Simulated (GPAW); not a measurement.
## Li/Pd(100): dipole along the normal against field, fitted and tested on a withheld row

System: Li/Pd(100), 4 Pd and 1 Li in the cell. Cell as run: a = 2.751, b = 2.751, c = 22.278 Å, angles 90.0, 90.0, 90.0°, 5 atoms. From the study “Screening of a field by Li/Pd(100)”.

Method: GPAW, PAW setups; slab in vacuum, relaxation; induced dipole against applied field (GPAW 26.7.0). Settings shared by all rows: cutoff 400 eV. The in-plane lattice was kept as typed, which isn't the functional's own and leaves some strain; spin-orbit coupling and temperature are left out.

Computed values, one withheld:

```
field (V/Å)  dipole along the normal (e·Å)
       -0.2                        -0.0270
       -0.1                         0.0230
      -0.05                         0.0480
          0                         0.0730
       0.05                              ?
        0.1                         0.1227
        0.2                         0.1722
```

Choose a law, fit it, and give the withheld dipole along the normal (field = 0.05 V/Å).

**Law.** In a weak field the induced dipole is proportional to the field, so the points should lie on a straight line whose intercept is the permanent dipole. In symbols, p = c0 + c1 F, with dipole along the normal in e·Å.

**Fit.** Least squares on 6 rows: the means are -0.00833333 for F and 0.06865 for the value; the sums about the means are Sxx = 0.102083 and Sxy = 0.0508425. So c1 = Sxy/Sxx = 0.498049 and c0 = 0.06865 − c1 × (-0.00833333) = 0.0728.

```
field (V/Å)  computed       fit  computed − fit
       -0.2   -0.0270  -0.02681        -0.00019
       -0.1    0.0230   0.02300         0.00000
      -0.05    0.0480   0.04790         0.00010
          0    0.0730   0.07280         0.00020
        0.1    0.1227   0.12260         0.00010
        0.2    0.1722   0.17241        -0.00021
```

The slope, 0.498 e Å²/V, is the response of the cell; times 14.40 eV Å it is a polarisability volume α of 7.17 Å³. Over the cell's area of 7.566 Å², 4πα/A = 11.9 Å, which in a slab model is d (1 − 1/ε).

**Prediction.** At field = 0.05 V/Å the law predicts 0.09770 e·Å. The computed value is 0.0979 e·Å, 0.00020 above the prediction (0.2 % of it). The row lies between fitted rows, so this is an interpolation. The miss is 1.3 times the rms residual of the fit, 0.00015.

Wall times in the study that this comes from, which may hold more runs than are used here (GPAW, whole script, PBE, LiPd4, 5 atoms, k-mesh 11×11, cutoff 400 eV): 7 runs, 7.5 to 22 min each, on 1 thread of Arm Neoverse V1, shared host.

[Logs are printed without paths, hosts, clocks, repeated set-up lines and the standing remarks that a program may print on its own settings, such as how far it seeks lower states.]

[Hosts, paths, dates, database ids (printed as entryN), source tags and the programs' standing remarks are cut or masked in the printed files.]
